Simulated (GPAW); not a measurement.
Computed results, one entry a study.

## 2H-MoSSe monolayer: work function by functional and basis

The cell holds 3 atoms: 1 Se, 1 Mo and 1 S. Cell: a = 3.251 Å, b = 3.251 Å, c = 21.233 Å, α = 90.0°, β = 90.0°, γ = 120.0°. Vacuum lies along c.

```
Se Mo S
1.0
     3.25058    0.00000    0.00000
    -1.62529    2.81508    0.00000
     0.00000    0.00000   21.23270
Se Mo S
1 1 1
Direct
  0.33333 0.66667 0.42387
  0.00000 0.00000 0.50414
  0.33333 0.66667 0.57612
```

| Property | Result |
| --- | --- |
| method | GPAW, PAW setups; slab in vacuum (and 2 further levels or steps) |
| program | GPAW 26.7.0 |
| settings of one run | mode pw, cutoff 400 eV, PBE, k mesh (12, 12), fermi-dirac smearing, smearing width 0.05 eV, nbands 160, dipole on, probe 6.8 Å, vac 9 Å |
| cost | 10 runs, 12 min in all on 1 thread of Arm Neoverse V2, shared host (the runs of this entry) |
| notes | The levels nearest the Fermi level on the mesh lie 1.54 eV apart, so the slab is gapped there: the smearing puts the Fermi level inside the gap, and from either face the ionisation energy is the work function plus 0.80 eV. Both are Kohn-Sham levels on the mesh, and semilocal gaps are too small, so the affinity tends to come out too large and the ionisation energy too small. Work functions of a gapped slab move with the place of the Fermi level in the gap; over the runs without a planted fault the highest filled level on the mesh lies 5.94 (revPBE) to 6.44 eV (vdW-DF2) under the upper vacuum level. The relaxation of atoms and cell ran in a fully periodic cell without the dipole layer, so the atoms of this polar layer felt a small spurious field. The layer’s cell and atoms come from the relaxation; spin-orbit coupling and temperature are left out. |
| work function, upper and lower face (Fermi level placed in the gap by the smearing) | 5.239 and 4.483 eV |
| ionisation energy from the upper face (highest filled level on the mesh) | 6.03 eV |
| electron affinity from the upper face (lowest empty Kohn-Sham level on the mesh) | 4.49 eV |
| dipole along the normal | -0.0382 e Å |

With plane waves and PBE the ionisation energy from the upper face is 6.03 eV and the Kohn-Sham electron affinity 4.49 eV. The two faces differ by 0.76 eV, the step that the slab's dipole makes (e p/(ε0 A) gives 0.75 eV), so the dipole layer is needed.

[Logs are printed without paths, hosts, clocks, repeated set-up lines and the standing remarks that a program may print on its own settings, such as how far it seeks lower states.]

[Hosts, paths, dates, database ids (printed as entryN), source tags and the programs' standing remarks are cut or masked in the printed files.]
